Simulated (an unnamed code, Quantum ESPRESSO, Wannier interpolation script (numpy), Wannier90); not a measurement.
# free-standing square Re monolayer, spacing 2.74 A: anomalous Hall and Nernst conductivities from Wannier functions, part 4 of 4

Wanted: a Wannier model of free-standing square Re monolayer, spacing 2.74 A with spin–orbit coupling, checked against the run, and its Hall response.

Quantum ESPRESSO and Wannier90; PBE, plane waves, spinors with spin–orbit coupling; Wannier interpolation.

So far. Step 9 (Berry-phase sums): On the meshes from coarse to fine the spin Hall component z:xy at 300 K reads 0.484, 0.484 and 0.483 (hbar/e) e²/h. The last step changes it by under 1 %, so at the Fermi energy the sum has settled for this model.

## 10. Spin Hall conductivity by postw90

Level of this step: PBE plane-wave DFT on spinors with spin-orbit coupling, PseudoDojo norm-conserving fully relativistic potentials; Wannier interpolation, rigid bands, intrinsic parts; majority spin along the axis (Wannier90).

postw90 gives one component by its own formula, as a check of size and sign.

File w.win:

```
(the same file with)
berry = true
berry_task = shc
shc_method = qiao
berry_kmesh = 55 55 1
shc_alpha = 1
shc_beta = 2
shc_gamma = 3
kubo_adpt_smr = false
kubo_smr_fixed_en_width = 0.1
fermi_energy_min = -2.0885
fermi_energy_max = -0.0885
fermi_energy_step = 0.1
```

The run is started by

```
$ OMP_NUM_THREADS=1 mpirun -n 2 postw90.x w > shc.out
```

Output:

```text
[excerpt: banners, tables of k-points and intermediate centres left out]
                                    SYSTEM
                                    ------
                              Lattice Vectors (Ang)
                    a_1     2.740000   0.000000   0.000000
                    a_2     0.000000   2.740000   0.000000
                    a_3     0.000000   0.000000  14.000000
                   Unit Cell Volume:     105.10640  (Ang^3)
                        Reciprocal-Space Vectors (Ang^-1)
                    b_1     2.293133   0.000000   0.000000
                    b_2     0.000000   2.293133   0.000000
                    b_3     0.000000   0.000000   0.448799
 *----------------------------------------------------------------------------*
 |   Site       Fractional Coordinate          Cartesian Coordinate (Ang)     |
 +----------------------------------------------------------------------------+
 | re   1   0.00000   0.00000   0.50000   |    0.00000   0.00000   7.00000    |
 *----------------------------------------------------------------------------*
 *-------------------------------- POSTW90 -----------------------------------*
 |  Number of Wannier Functions               :                18             |
 |  Number of electrons per state             :                 1             |
 |  Scissor shift applied to conduction bands :             0.000             |
 |  Number of valence bands                   :       not defined             |
 |  Fermi energy     :      21 steps from   -2.088 to   -0.088 eV             |
 |  Output verbosity (1=low, 5=high)          :                 1             |
 |  Timing Level (1=low, 5=high)              :                 1             |
 |  Optimisation (0=memory, 3=speed)          :                 3             |
[... cut ...]
 +----------------------------------------------------------------------------+
 | Completeness relation is fully satisfied [Eq. (B1), PRB 56, 12847 (1997)]  |
 +----------------------------------------------------------------------------+
 |                  b_k Vectors (Ang^-1) and Weights (Ang^2)                  |
 |                  ----------------------------------------                  |
 |            No.         b_k(x)      b_k(y)      b_k(z)        w_b           |
 |            ---        --------------------------------     --------        |
 +----------------------------------------------------------------------------+
 |                           b_k Directions (Ang^-1)                          |
 |                           -----------------------                          |
 |            No.           x           y           z                         |
 |            ---        --------------------------------                     |
 +----------------------------------------------------------------------------+
 Reading restart information from file w.chk :
 written on   at 19:51:28 ... done
 Reading overlaps from w.mmn in get_AA_R
 Reading spin matrices from w.spn in get_SS_R : Created
 Reading spin matrices from w.spn in get_SHC_R : Created
 Reading overlaps from w.mmn in get_SHC_R
 Properties calculated in module  b e r r y
   * Spin Hall Conductivity
     Qiao's SHC (Phys.Rev.B 98.214402)
     Fermi energy scan
 Calculation started
 Interpolation grid: 55 55 1
 Using fixed smearing
       fixed smearing width    0.100 eV
 Output data files related to Spin Hall conductivity:
   * w-shc-fermiscan.dat
 All done: postw90 exiting
```

T = 0 K, mesh [55, 55, 1]. The spin Hall conductivity, z:xy by shift of the Fermi energy, zero at the Fermi energy typed for the model:

```
shift of the Fermi energy (eV)  spin Hall conductivity, z:xy ((hbar/e) e²/h)
                        -1.000                                        -0.618
                        -0.900                                        -0.422
                        -0.800                                        -0.273
                        -0.700                                         0.038
                        -0.600                                         0.412
                        -0.500                                         0.853
                        -0.400                                         0.925
                        -0.300                                          1.07
                        -0.200                                         0.924
                        -0.100                                         0.521
                         0.000                                         0.548
                         0.100                                         0.514
                         0.200                                         0.465
                         0.300                                         0.628
                         0.400                                          0.71
                         0.500                                         0.927
                         0.600                                          1.20
                         0.700                                          1.24
                         0.800                                         0.798
                         0.900                                         0.928
                         1.000                                         0.568
```

The scan is centred on the Fermi energy typed for the model. At zero temperature and on this coarse mesh it is a rough check: at zero shift it gives 0.548 against 0.483 from the script's dense sum, whose Fermi energy is moved by +61 meV.

## 11. By hand

The log gives -298.9 S/cm for a cell 14.00 Å high. A sheet's conductance is that value times the height: -298.9 S/cm × 14.00×10⁻⁸ cm = -4.184×10⁻⁵ S. One quantum is e²/h = 3.874×10⁻⁵ S, so the sheet carries -1.080 e²/h, whatever the vacuum.

## 12. Outcome

```json
{"state": "ferromagnetic", "anomalous Hall conductivity at 300 K, σ_xy": "-1.08 e²/h", "anomalous Nernst conductivity at 300 K, α_xy": "1.74 nA/K", "spin Hall conductivity z:xy (spin:current,field) at 300 K": "0.483 (hbar/e) e²/h", "Wannier functions": "18, miss along the path 26 meV r.m.s. near the Fermi energy"}
```

**Reading.** At 300 K the intrinsic Hall conductivity of the sheet is -1.08 e²/h. The spin Hall conductivity z:xy is 0.483 (hbar/e) e²/h. Within ±1.0 eV this spin Hall component is largest in size, about 1.3, with the Fermi energy shifted by 0.60 eV, and it changes sign in that range; away from zero shift the mesh wasn't checked. A shift of the Fermi energy by ±0.1 eV moves the largest component between -1.42 and -0.275 e²/h, so doping, disorder or another functional can change it much. The curvature on the map reaches about 115 Å². In the results only the spin Hall component with the spin along the moments is given; where spin–orbit splittings are small, it also hangs on the damping of close pairs (0.02 eV here). Only the intrinsic part is computed; wherever there are carriers, scattering adds side-jump and skew parts of either sign. The typed magnetic state was kept; it was not shown to be the lowest, and a real sample may order otherwise. The atoms were not relaxed.

[Logs and program files are shortened in this print: banners, set-up blocks, solver, clock and traceback lines can be left out without a mark of their own.]

[Logs are printed without paths, hosts, clocks, repeated set-up lines and the standing remarks that a program may print on its own settings, such as how far it seeks lower states.]

[Hosts, paths, dates, database ids (printed as entryN), source tags and the programs' standing remarks are cut or masked in the printed files.]

[Where a cell is said to come from a database of computed structures, the database is the Materials Project.]

[Lattice constants of own cells that a recipe calls measured were typed without a cited source.]

[This study's Quantum ESPRESSO runs used version 7.5.]
